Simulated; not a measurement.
# CsPbCl3 (model cell, started as cubic perovskite with Pb in the octahedra), mode at q = (0, -0.5, -0.5) of 47.5i cm⁻¹, pattern of space group no. 127: energy from the parent against largest atomic shift, fitted and tested on a withheld row

System: CsPbCl3 (model cell, started as cubic perovskite with Pb in the octahedra), mode at q = (0, -0.5, -0.5) of 47.5i cm⁻¹, pattern of space group no. 127, 2 Cs, 2 Pb and 6 Cl in the cell. Cell as run: a = 5.619, b = 7.946, c = 7.946 Å, angles 90.0, 90.0, 90.0°, 10 atoms. From the study “CsPbCl3 (model cell, started as cubic perovskite with Pb in the octahedra): following an unstable mode”.

Method: DFT PBEsol, scalar-relativistic, plane waves, PAW; PAW set soft_1. Settings shared by all rows: cutoff 420 eV. Of the 4 patterns followed to their end from this parent, this one ends 0.361 meV/atom above the lowest, I4/mcm. Another end point lies within 1 meV/atom; how such a difference moves with mesh and cutoff was not tested. Each path keeps the symmetry of its pattern, so a lower phase may lie along a pattern not tried. Spin-orbit coupling is left out, which can matter for the heavy elements here. The starting cell was built on a prototype and not taken from a measurement, so the phase need not exist.

Computed values, one withheld:

| largest atomic shift (Å) | energy from the parent (meV/atom) |
| --- | --- |
| 0 | 0.000 |
| 0.04 | -0.094 |
| 0.08 | -0.372 |
| 0.14 | ? |
| 0.22 | -2.626 |
| 0.32 | -5.055 |
| 0.45 | -8.221 |
| 0.6 | -9.886 |

What energy from the parent should the row at largest atomic shift = 0.14 Å hold? Fit a suitable law to the other rows.

**Law.** Measured from the parent, where it is zero, the energy is expanded in even powers of the amplitude, as for a mode whose two signs are alike. In symbols, E = c2 u² + c4 u⁴ + c6 u⁶, with energy from the parent in meV/atom.

**Fit.** Least squares on 6 rows gives c2 = -58.6906, c4 = 92.7017 and c6 = -16.5369.

| largest atomic shift (Å) | computed | fit | computed − fit |
| --- | --- | --- | --- |
| 0.04 | -0.094 | -0.0937 | -0.0003 |
| 0.08 | -0.372 | -0.3718 | -0.0002 |
| 0.22 | -2.626 | -2.6253 | -0.0007 |
| 0.32 | -5.055 | -5.0556 | 0.0006 |
| 0.45 | -8.221 | -8.2208 | -0.0002 |
| 0.6 | -9.886 | -9.8860 | 0.0000 |

The quadratic term is negative, so the parent is unstable along this mode; the fit's minimum lies at u = 0.591 Å, 9.89 meV/atom down.

**Prediction.** At largest atomic shift = 0.14 Å the law predicts -1.1148 meV/atom. The computed value is -1.115 meV/atom, within one unit of its last digit of the prediction. The row lies between fitted rows, so this is an interpolation. The miss is of the size of the rounding of the printed values.

Measured cost of this study's runs, whether or not they are used above (PBEsol, CsPbCl3, cutoff 420 eV), all on 4 threads of Intel Xeon Platinum 8375C at 2.90GHz (Ice Lake), shared host:

| run | atoms | k-mesh | q-mesh | runs | wall time |
| --- | --- | --- | --- | --- | --- |
| SCF | 5 | 4×4×4 | – | 1 | 2.8 s |
| cell relaxation | 5 | 6×6×6 | – | 2 | 4 to 7.4 s each |
| DFPT phonons | 5 | 6×6×6 | – | 1 | 96 s |
| cell relaxation | 5 | 8×8×8 | – | 1 | 4.7 s |
| DFPT phonons | 5 | 8×8×8 | – | 1 | 2.8 min |
| DFPT phonons | 5 | 8×8×8 | 2×2×2 | 1 | 5.5 min |
| SCF | 10 | 6×6×6 | – | 32 | 5.8 to 26 s each |
| cell relaxation | 10 | 6×6×6 | – | 6 | 20 s to 1.7 min each |
| DFPT phonons | 10 | 6×6×6 | – | 2 | 14 to 17 min each |

[Hosts, paths, dates, database ids (printed as entryN), source tags and the programs' standing remarks are cut or masked in the printed files.]
